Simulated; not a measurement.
## Surface bands of Ge(111)-(1x1)-I, top site, H below

Wanted: the surface levels of Ge(111)-(1x1)-I, top site, H below, and its levels against the vacuum.

Program: an electronic-structure code. Level of theory: plane-wave DFT, PBE, built-in PAW, in the first sound run; inputs show where later runs differ. Results are calculated unless marked as measured.

## (1) Starting point

The cell holds 12 atoms: 1 H, 10 Ge and 1 I. Cell: a = 4.002 Å, b = 4.002 Å, c = 35.978 Å, α = 90.0°, β = 90.0°, γ = 120.0°. Vacuum lies along c.

## (2) Relaxing the slab

The structure is relaxed first, because levels and dipoles at a surface follow the positions of the outer atoms.

Contents of input.yaml:

```yaml
crystal:
  lattice:
    - [4.00222438, 0.0, 0.0]
    - [-2.00111219, 3.46602799, 0.0]
    - [0.0, 0.0, 35.9781607254]
  atoms:
    - { symbol: H, position: [0.0, 0.0, 0.2501517537] }
    - { symbol: Ge, position: [0.0, 0.0, 0.2918437126] }
    - { symbol: Ge, position: [0.66666667, 0.33333333, 0.3145505607] }
    - { symbol: Ge, position: [0.66666667, 0.33333333, 0.3826711051] }
    - { symbol: Ge, position: [0.33333333, 0.66666667, 0.4053779532] }
    - { symbol: Ge, position: [0.33333333, 0.66666667, 0.4734984975] }
    - { symbol: Ge, position: [0.0, 0.0, 0.4962053456] }
    - { symbol: Ge, position: [0.0, 0.0, 0.56432589] }
    - { symbol: Ge, position: [0.66666667, 0.33333333, 0.5870327381] }
    - { symbol: Ge, position: [0.66666667, 0.33333333, 0.6551532824] }
    - { symbol: Ge, position: [0.33333333, 0.66666667, 0.6778601305] }
    - { symbol: I, position: [0.33333333, 0.66666667, 0.7498482463] }
kpoints:
  mp_grid: { grid: [12, 12, 1] }
hamiltonian:
  xc: pbe
scf:
  occupations: { method: fermi_dirac, width: 0.1 }
  convergence: { dr2_threshold: 1.0e-08 }
efield:
  axis: 3
  dipole_correction: true
  ramp_position: 0.97
  ramp_width: 0.06
relax:
  f_tol: 0.01
  max_steps: 60
  constraints: [{ sites: [1, 2, 3, 4] }]
output:
  write_potential: true
  write_density: true
  volumetric_format: npy
```

Command:

```
> dft run input.yaml --threads 4 --pin off --max-ram 12288MiB --backend cpu --events-out ev --progress --plain --runs-dir out
```

Numbers of over 12 decimals in the logs are rounded to 6 here.

Output:

```text
Engine: dft, x86_64-unknown-linux-gnu
Pseudopotentials: kind: paw
Pseudopotential: H, paw, valence charge 1, recommended cutoff 420 eV (normal), H.paw
Pseudopotential: Ge, paw, valence charge 14, recommended cutoff 420 eV (normal), Ge.paw
Pseudopotential: I, paw, valence charge 17, recommended cutoff 420 eV (normal), I.paw
Functional definition: PBE
  parameter kappa = 0.804
  parameter beta = 0.066725
  exchange = pbe_x(kappa = kappa, mu = beta*pi^2/3)
  correlation = pbe_c(beta = beta)
Crystal: 12 atoms, lattice volume = 499.083 Å³
Basis set: ecut = 420 eV, 9841 PW (Γ), exchange–correlation on 54×54×486 points (8 copies of the dense FFT grid, shifted against one another)
Bands: 95, of which v1, the nominal top of the filled ones, is band 79 counted from 1 (78 counted from 0)
Symmetry: 6 space group operations
Space group: P3m1 (ITA 156), of the structure as read, at distance tolerance 7.9e-5 Å
k-points: 19 of 144 (time reversal used)
Non-local potential: H, projectors of the file, l = 0: 2, l = 1: 1
Non-local potential: Ge, projectors of the file, l = 0: 2, l = 1: 2, l = 2: 3, l = 3: 1
Non-local potential: I, projectors of the file, l = 0: 2, l = 1: 2, l = 2: 2, l = 3: 2
PAW form: soft (Blöchl's): semilocal exchange-correlation on the pseudo side does not see the compensation charge
PAW one-centre angular grid: H, 110 points (default); XC on 64 Gauss nodes
PAW one-centre angular grid: Ge, 590 points (default); XC on 64 Gauss nodes
PAW one-centre angular grid: I, 590 points (default); XC on 64 Gauss nodes
Initial density: superposition of atomic densities (neutral atoms: chi_scale 0, normalization atom), corrected by the library's trained network
Initial wavefunctions: pseudopotential atomic-orbital guess
Functional: x = pbe(κ = 0.804, μ = 0.219515), c = pbe(β = 0.066725)
SCF iter   1: F=—  HF=-50478.421026 eV  |F-HF|=—  |Δ(HF+E_count)|=         —  Δρ=1.42e-3  dr2=1.08e-1  ethr=1.77e-3  p=-0.060 e·Å  D=-2.18e-2 V/Å  ΔV_dip=0.78 eV  dr2_dipole=1.24e-3  V_vac-E_F(+/−)=4.70/3.92 eV  ⟨swp⟩=7.1  Hψ=6992  notcnv=0  defer=10
efield: sawtooth ramp at fractional position 0.9700 (set: `efield.ramp_position`, or a place that a band, a saddle search or an elastic batch's reference lends), width 0.0600; the density the first Hamiltonian is built on has a dipole p = -0.060 e·Å; the dipole correction subtracts the counter field D = -2.18e-2 V/Å, which shifts the + side's vacuum level by +0.78 eV against the − side's; the planar-averaged density in the ramp window peaks in size at 3.2e-5 e/Å³
preconditioner: auto → LDOS  [metal: Δε(μ)=0.156 eV  Ē_g=21.797 eV  σ=0.100 eV  W_gap=0.36  n_scr=114 (ndim 8)  ℏωp=20.2 eV  f_vac=0.454  D(μ)=0.31/eV (n_scr^D=2)  β→1.0]
SCF iter   2: F=—  HF=-50478.499314 eV  |F-HF|=—  |Δ(HF+E_count)|=   7.83e-2  Δρ=2.85e-3  dr2=1.08e0  ethr=6.86e-5  p=-0.028 e·Å  D=-1.02e-2 V/Å  ΔV_dip=0.37 eV  dr2_dipole=2.01e-3  V_vac-E_F(+/−)=4.93/4.56 eV  ⟨swp⟩=3.7  Hψ=3752  notcnv=0  defer=69
SCF iter   3: F=—  HF=-50478.410051 eV  |F-HF|=—  |Δ(HF+E_count)|=   8.93e-2  Δρ=5.96e-4  dr2=2.68e-2  ethr=6.86e-5  p=-0.070 e·Å  D=-2.54e-2 V/Å  ΔV_dip=0.91 eV  dr2_dipole=1.52e-4  V_vac-E_F(+/−)=4.61/3.70 eV  ⟨swp⟩=3.7  Hψ=3128  notcnv=0  defer=64
SCF iter   4: F=—  HF=-50478.407703 eV  |F-HF|=—  |Δ(HF+E_count)|=   2.35e-3  Δρ=2.54e-4  dr2=4.50e-3  ethr=1.70e-5  p=-0.057 e·Å  D=-2.06e-2 V/Å  ΔV_dip=0.74 eV  dr2_dipole=1.17e-4  V_vac-E_F(+/−)=4.64/3.90 eV  ⟨swp⟩=1.6  Hψ=2091  notcnv=0  defer=44
SCF iter   5: F=—  HF=-50478.407132 eV  |F-HF|=—  |Δ(HF+E_count)|=   5.70e-4  Δρ=8.01e-5  dr2=1.93e-4  ethr=2.85e-6  p=-0.062 e·Å  D=-2.26e-2 V/Å  ΔV_dip=0.81 eV  dr2_dipole=7.98e-9  V_vac-E_F(+/−)=4.67/3.85 eV  ⟨swp⟩=2.0  Hψ=2179  notcnv=0  defer=44
SCF iter   6: F=—  HF=-50478.407111 eV  |F-HF|=—  |Δ(HF+E_count)|=   2.17e-5  Δρ=3.34e-5  dr2=1.94e-5  ethr=1.22e-7  p=-0.062 e·Å  D=-2.24e-2 V/Å  ΔV_dip=0.81 eV  dr2_dipole=4.93e-8  V_vac-E_F(+/−)=4.66/3.86 eV  ⟨swp⟩=2.0  Hψ=2234  notcnv=0  defer=44
SCF iter   7: F=—  HF=-50478.406775 eV  |F-HF|=—  |Δ(HF+E_count)|=   3.36e-4  Δρ=1.65e-5  dr2=6.18e-6  ethr=1.23e-8  p=-0.062 e·Å  D=-2.24e-2 V/Å  ΔV_dip=0.81 eV  dr2_dipole=1.89e-9  V_vac-E_F(+/−)=4.66/3.85 eV  ⟨swp⟩=2.2  Hψ=2251  notcnv=0  defer=44
SCF iter   8: F=—  HF=-50478.406916 eV  |F-HF|=—  |Δ(HF+E_count)|=   1.41e-4  Δρ=6.23e-6  dr2=3.86e-7  ethr=3.91e-9  p=-0.062 e·Å  D=-2.24e-2 V/Å  ΔV_dip=0.81 eV  dr2_dipole=1.69e-8  V_vac-E_F(+/−)=4.66/3.86 eV  ⟨swp⟩=2.0  Hψ=2014  notcnv=0  defer=46
SCF iter   9: F=—  HF=-50478.406916 eV  |F-HF|=—  |Δ(HF+E_count)|=   8.99e-8  Δρ=2.03e-6  dr2=8.72e-8  ethr=2.45e-10  p=-0.062 e·Å  D=-2.24e-2 V/Å  ΔV_dip=0.81 eV  dr2_dipole=6.40e-11  V_vac-E_F(+/−)=4.66/3.86 eV  ⟨swp⟩=2.2  Hψ=2736  notcnv=0  defer=46
SCF iter  10: F=—  HF=-50478.406916 eV  |F-HF|=—  |Δ(HF+E_count)|=   1.52e-8  Δρ=7.66e-7  dr2=1.08e-8  ethr=5.52e-11  p=-0.062 e·Å  D=-2.24e-2 V/Å  ΔV_dip=0.81 eV  dr2_dipole=4.88e-10  V_vac-E_F(+/−)=4.66/3.86 eV  ⟨swp⟩=2.0  Hψ=2049  notcnv=0  defer=46
SCF iter  11: F=-50478.406916 eV  HF=-50478.406916 eV  |F-HF|=9.31e-10  |Δ(HF+E_count)|=   3.58e-9  Δρ=3.24e-7  dr2=5.83e-10  ethr=6.33e-12  p=-0.062 e·Å  D=-2.24e-2 V/Å  ΔV_dip=0.81 eV  dr2_dipole=3.22e-11  V_vac-E_F(+/−)=4.66/3.86 eV  ⟨swp⟩=8.1  Hψ=9988  notcnv=0
SCF 1 converged in 11 iterations: F = -50478.406916 eV  dr2 = 5.83e-10
  greatest PAW one-centre occupation: 0.999 electrons in one spin orbital (limit 2), on the I atom at site 11 (counted from 0), in its partial waves of l = 2
relax step   1: F+E_penalty+E_count = -50478.40691621 eV  Δ(F+E_penalty+E_count) = +0.000e0 eV  max|allowed force component| = 9.316e-1 eV/Å  Δτ_max = 0.0000 Å  (11 SCF iters, accepted)
Initial density: handed on by an earlier stage of this run
Initial wavefunctions: those handed on with the density
iter 1 solved again at ethr=7.98e-5 eV; its pass at ethr=3.10e-3 eV (dr2=1.26e-1 eV) is discarded
SCF iter   1: F=—  HF=-50478.477046 eV  |F-HF|=—  |Δ(HF+E_count)|=         —  Δρ=7.10e-3  dr2=1.26e-1  ethr=7.98e-5  p=-0.062 e·Å  D=-2.24e-2 V/Å  ΔV_dip=0.81 eV  dr2_dipole=1.27e-5  V_vac-E_F(+/−)=4.66/3.85 eV  ⟨swp⟩=1.1  Hψ=6601  notcnv=0  defer=53
[...]
SCF iter   7: F=—  HF=-50478.470555 eV  |F-HF|=—  |Δ(HF+E_count)|=   1.39e-4  Δρ=4.39e-6  dr2=3.84e-7  ethr=3.02e-10  p=-0.046 e·Å  D=-1.65e-2 V/Å  ΔV_dip=0.59 eV  dr2_dipole=3.18e-9  V_vac-E_F(+/−)=4.57/3.97 eV  ⟨swp⟩=2.1  Hψ=3117  notcnv=0  defer=65
SCF iter   8: F=-50478.470555 eV  HF=-50478.470555 eV  |F-HF|=2.99e-9  |Δ(HF+E_count)|=   4.98e-8  Δρ=1.87e-6  dr2=8.69e-9  ethr=6.33e-12  p=-0.046 e·Å  D=-1.65e-2 V/Å  ΔV_dip=0.59 eV  dr2_dipole=3.68e-10  V_vac-E_F(+/−)=4.57/3.97 eV  ⟨swp⟩=8.0  Hψ=12006  notcnv=0
SCF 3 converged in 8 iterations: F = -50478.470555 eV  dr2 = 8.69e-9
relax step   3: F+E_penalty+E_count = -50478.47055488 eV  Δ(F+E_penalty+E_count) = -4.502e-3 eV  max|allowed force component| = 2.740e-2 eV/Å  Δτ_max = 0.0332 Å  (8 SCF iters, accepted)
SCF iter   1: F=—  HF=-50478.470802 eV  |F-HF|=—  |Δ(HF+E_count)|=         —  Δρ=1.13e-4  dr2=4.37e-5  ethr=6.40e-7  p=-0.046 e·Å  D=-1.65e-2 V/Å  ΔV_dip=0.59 eV  dr2_dipole=3.46e-7  V_vac-E_F(+/−)=4.57/3.98 eV  ⟨swp⟩=2.0  Hψ=2757  notcnv=0  defer=65
efield: sawtooth ramp at fractional position 0.9700 (set: `efield.ramp_position`, or a place that a band, a saddle search or an elastic batch's reference lends), width 0.0600; the density the first Hamiltonian is built on has a dipole p = -0.046 e·Å; the dipole correction subtracts the counter field D = -1.65e-2 V/Å, which shifts the + side's vacuum level by +0.59 eV against the − side's; the planar-averaged density in the ramp window peaks in size at 1.5e-5 e/Å³
preconditioner: auto → LDOS  [metal: Δε(μ)=0.129 eV  Ē_g=21.770 eV  σ=0.100 eV  W_gap=0.30  n_scr=114 (ndim 8)  ℏωp=20.2 eV  f_vac=0.447  D(μ)=0.42/eV (n_scr^D=4)  β→1.0]
SCF iter   2: F=—  HF=-50478.470500 eV  |F-HF|=—  |Δ(HF+E_count)|=   3.01e-4  Δρ=3.37e-5  dr2=4.31e-5  ethr=2.76e-8  p=-0.046 e·Å  D=-1.66e-2 V/Å  ΔV_dip=0.60 eV  dr2_dipole=2.25e-6  V_vac-E_F(+/−)=4.57/3.98 eV  ⟨swp⟩=2.0  Hψ=3241  notcnv=0  defer=65
SCF iter   3: F=—  HF=-50478.470495 eV  |F-HF|=—  |Δ(HF+E_count)|=   5.03e-6  Δρ=2.74e-5  dr2=5.51e-5  ethr=2.73e-8  p=-0.046 e·Å  D=-1.65e-2 V/Å  ΔV_dip=0.60 eV  dr2_dipole=3.45e-8  V_vac-E_F(+/−)=4.57/3.97 eV  ⟨swp⟩=2.0  Hψ=2119  notcnv=0  defer=65
SCF iter   4: F=—  HF=-50478.470492 eV  |F-HF|=—  |Δ(HF+E_count)|=   3.05e-6  Δρ=1.13e-5  dr2=4.56e-6  ethr=2.73e-8  p=-0.045 e·Å  D=-1.64e-2 V/Å  ΔV_dip=0.59 eV  dr2_dipole=1.49e-6  V_vac-E_F(+/−)=4.57/3.98 eV  ⟨swp⟩=2.0  Hψ=1892  notcnv=0  defer=65
SCF iter   5: F=—  HF=-50478.470632 eV  |F-HF|=—  |Δ(HF+E_count)|=   1.40e-4  Δρ=3.86e-6  dr2=5.62e-7  ethr=2.89e-9  p=-0.046 e·Å  D=-1.65e-2 V/Å  ΔV_dip=0.59 eV  dr2_dipole=7.00e-9  V_vac-E_F(+/−)=4.57/3.98 eV  ⟨swp⟩=2.0  Hψ=1987  notcnv=0  defer=65
SCF iter   6: F=—  HF=-50478.470632 eV  |F-HF|=—  |Δ(HF+E_count)|=   8.98e-8  Δρ=9.33e-7  dr2=1.93e-8  ethr=3.56e-10  p=-0.046 e·Å  D=-1.65e-2 V/Å  ΔV_dip=0.59 eV  dr2_dipole=6.99e-10  V_vac-E_F(+/−)=4.57/3.98 eV  ⟨swp⟩=2.0  Hψ=2059  notcnv=0  defer=65
SCF iter   7: F=-50478.470632 eV  HF=-50478.470632 eV  |F-HF|=8.44e-10  |Δ(HF+E_count)|=   3.32e-9  Δρ=4.02e-7  dr2=1.76e-9  ethr=6.33e-12  p=-0.046 e·Å  D=-1.65e-2 V/Å  ΔV_dip=0.59 eV  dr2_dipole=4.31e-11  V_vac-E_F(+/−)=4.57/3.98 eV  ⟨swp⟩=8.1  Hψ=11165  notcnv=0
SCF 4 converged in 7 iterations: F = -50478.470632 eV  dr2 = 1.76e-9
relax step   4: F+E_penalty+E_count = -50478.47063206 eV  Δ(F+E_penalty+E_count) = -7.719e-5 eV  max|allowed force component| = 1.263e-3 eV/Å  Δτ_max = 0.0042 Å  (7 SCF iters, accepted)
NSCF: frozen V_eff on 19 k-points
the band table was solved once a step of the walk had ended and its energy, with any forces and stress, was formed, with the checks that follow a solve (8376 applications of the Hamiltonian). They found nothing against the state; the energy, forces and stress were not computed again (output.eigenvalues in the input reference)
WARN: The output density's exchange-correlation potential varies sharply where the density is thin. Do not read a vacuum level from v_tot or v_xc, or from such a field of the output density. On a cell that repeats whose density bears no net charge and no dipole along the vacuum's axis use v_es (v_loc + v_h of the components); under efield.dipole_correction with no amplitude use v_es + v_field, which holds any externa [...]
SCF converged after 7 iterations
Free energy (F): -50478.470632 eV
Harris-Foulkes:  -50478.470632 eV  (|F-HF|=8.44e-10)
Internal energy: -50478.454874 eV  (E = F + TS)
E sigma→0 (E₀):  -50478.462753 eV
Entropy (-TS):   -0.015758 eV (-1.313 meV/atom)
Fermi energy:    2.540474 eV
Dipole field:    D = -0.016513 V/Å  (p = -0.045544 e·Å, saw-weighted, corrected)
Work function:   Φ+ = 4.5714 eV   Φ− = 3.9773 eV
Levels:          The Fermi level and band energies are counted from a zero that moves with the ramp; work functions are not
--- Per-component energies (eV) ---
  E_band       = -2812.355004
  E_kinetic    = 1315.253226
  E_local      = -250636.125647  (includes V_loc(G=0)·N_el)
  E_nonlocal   = 4096.015592
  E_hartree    = 123370.967740
  E_xc         = -891.460810
  E_vxc        = -784.481413  (∫ρ·V_xc dr)
  E_paw        = -25015.379799  (= ΣΔE_a)
  E_vpaw       = -3546.307390  (= ΣTr[D̂ρ^β])
  E_aug_tail   = 0.001951  (compensation charges beyond the density's cutoff)
  E_efield     = 0.000376  (sawtooth field / dipole correction)
  E_vefield    = 1.346561  (∫n·V_field dr)
  E_ewald      = 97282.272498
  E_smearing   = -0.015758  (= −TS)
  E_closure    = -0.000000  (closes the sum)
  Σ components = -50478.470632   (vs F -50478.470632, Δ=0.00e0)
--- Forces (eV/Å), atoms counted from 1 ---
  atom   1  H     -0.00000000    -0.00000000     0.00009301
  atom   2  Ge     0.00000000     0.00000000     0.00500966
  atom   3  Ge     0.00000000    -0.00000000    -0.21433827
  atom   4  Ge     0.00000000     0.00000000    -0.04173853
  atom   5  Ge     0.00000000    -0.00000000     0.25049320
  atom   6  Ge     0.00000000     0.00000000    -0.00062348
  atom   7  Ge    -0.00000000    -0.00000000     0.00126288
  atom   8  Ge     0.00000000     0.00000000     0.00024443
  atom   9  Ge     0.00000000    -0.00000000    -0.00078441
  atom  10  Ge     0.00000000     0.00000000    -0.00038282
  atom  11  Ge    -0.00000000    -0.00000000    -0.00037315
  atom  12  I      0.00000000     0.00000000     0.00111742
  max |Σ_I F_I| component: 2.01e-5 eV/Å
--- Band table (eV; the first three rows and the last of 19) ---
  k-point 0: bands = [... 75 lower, 2.1269, 2.1269, 2.4670, 2.4670, 2.5120, 2.6414, 2.8178, 3.0975, ... 12 higher]
  k-point 1: bands = [... 75 lower, 1.6590, 1.9602, 2.0081, 2.3752, 3.2750, 3.3818, 3.5518, 3.7618, ... 12 higher]
  k-point 2: bands = [... 75 lower, 1.3390, 1.4498, 1.7035, 2.1625, 3.3664, 3.9843, 4.0495, 4.1563, ... 12 higher]
  k-point 18: bands = [... 75 lower, -0.2892, -0.2196, 0.1427, 0.3297, 3.8194, 4.0833, 4.1802, 4.5682, ... 12 higher]
--- Relaxed structure (4 steps of the walk, 4 accepted, 0 SCFs on fresh bases) ---
  F+E_penalty+E_count = -50478.47063206 eV   max|allowed force component| = 1.263e-3 eV/Å
  atoms:
    - { symbol: H, position: [-1.3626775461401158e-18, -6.105047167919661e-19, 0.248563] }
    - { symbol: Ge, position: [0.0, 0.0, 0.2918437126] }
    - { symbol: Ge, position: [0.666667, 0.333333, 0.3145505607] }
    - { symbol: Ge, position: [0.666667, 0.333333, 0.3826711051] }
    - { symbol: Ge, position: [0.333333, 0.666667, 0.4053779532] }
    - { symbol: Ge, position: [0.333333, 0.666667, 0.474565] }
    - { symbol: Ge, position: [1.8345042571344553e-18, 8.218918005422006e-19, 0.498345] }
    - { symbol: Ge, position: [2.730561760124102e-18, 1.223342116973671e-18, 0.567510] }
    - { symbol: Ge, position: [0.666667, 0.333333, 0.591424] }
    - { symbol: Ge, position: [0.666667, 0.333333, 0.660604] }
    - { symbol: Ge, position: [0.333333, 0.666667, 0.683775] }
    - { symbol: I, position: [0.333333, 0.666667, 0.754554] }
```

The job ended after 49 s (4 threads of Intel Xeon Platinum 8559C (Emerald Rapids), shared host; peak memory 1.6 GiB).

Step by step:

```
step  energy less that of the first step (eV)  largest force component (eV/Å)
   1                                   0.0000                          0.9316
   2                                  -0.0591                          0.2490
   3                                  -0.0636                          0.0274
   4                                  -0.0637                          0.0013
```

Forces are held to the 6 operations that the run works with; a distortion that breaks them can't arise in this run.

The atoms that moved most (Å):

```
atom     dx     dy      dz  length
Ge11  0.000  0.000   0.213   0.213
Ge10  0.000  0.000   0.196   0.196
 I12  0.000  0.000   0.169   0.169
 Ge9  0.000  0.000   0.158   0.158
 Ge8  0.000  0.000   0.115   0.115
 Ge7  0.000  0.000   0.077   0.077
  H1  0.000  0.000  -0.057   0.057
 Ge6  0.000  0.000   0.038   0.038
```

Final coordinates:

```cif
data_structure
_symmetry_space_group_name_H-M 'P 1'
_symmetry_Int_Tables_number 1
_cell_length_a 4.0022
_cell_length_b 4.0022
_cell_length_c 35.9782
_cell_angle_alpha 90.000
_cell_angle_beta 90.000
_cell_angle_gamma 120.000
_cell_volume 499.08
loop_
_atom_site_label
_atom_site_type_symbol
_atom_site_fract_x
_atom_site_fract_y
_atom_site_fract_z
_atom_site_occupancy
H1 H 0.00000 0.00000 0.24856 1
Ge2 Ge 0.00000 0.00000 0.29184 1
Ge3 Ge 0.66667 0.33333 0.31455 1
Ge4 Ge 0.66667 0.33333 0.38267 1
Ge5 Ge 0.33333 0.66667 0.40538 1
Ge6 Ge 0.33333 0.66667 0.47457 1
Ge7 Ge 0.00000 0.00000 0.49834 1
Ge8 Ge 0.00000 0.00000 0.56751 1
Ge9 Ge 0.66667 0.33333 0.59142 1
Ge10 Ge 0.66667 0.33333 0.66060 1
Ge11 Ge 0.33333 0.66667 0.68377 1
I12 I 0.33333 0.66667 0.75455 1
```

Numbers from this step:

```
energy at zero smearing        : -50478.4628 eV
work function, upper face      : 4.571 eV
work function, lower face      : 3.977 eV
dipole along the normal        : -0.04554 e·Å
step between the vacuum levels : 0.5941 eV
```

The relaxation took 4 steps and lowered the energy by 0.064 eV; the largest force on the free atoms ends at 0.0013 eV/Å.

The work function of the upper face is 4.57 eV.

(Part 1 of 3 ends here.)

[Logs are printed without paths, hosts, clocks, repeated set-up lines and the standing remarks that a program may print on its own settings, such as how far it seeks lower states.]

[Hosts, paths, dates, database ids (printed as entryN), source tags and the programs' standing remarks are cut or masked in the printed files.]

[Maps of the electrostatic potential energy from the program leave out the sawtooth potential of an applied field or a dipole correction, so their vacuum need not be flat; planar profiles and work functions include it.]
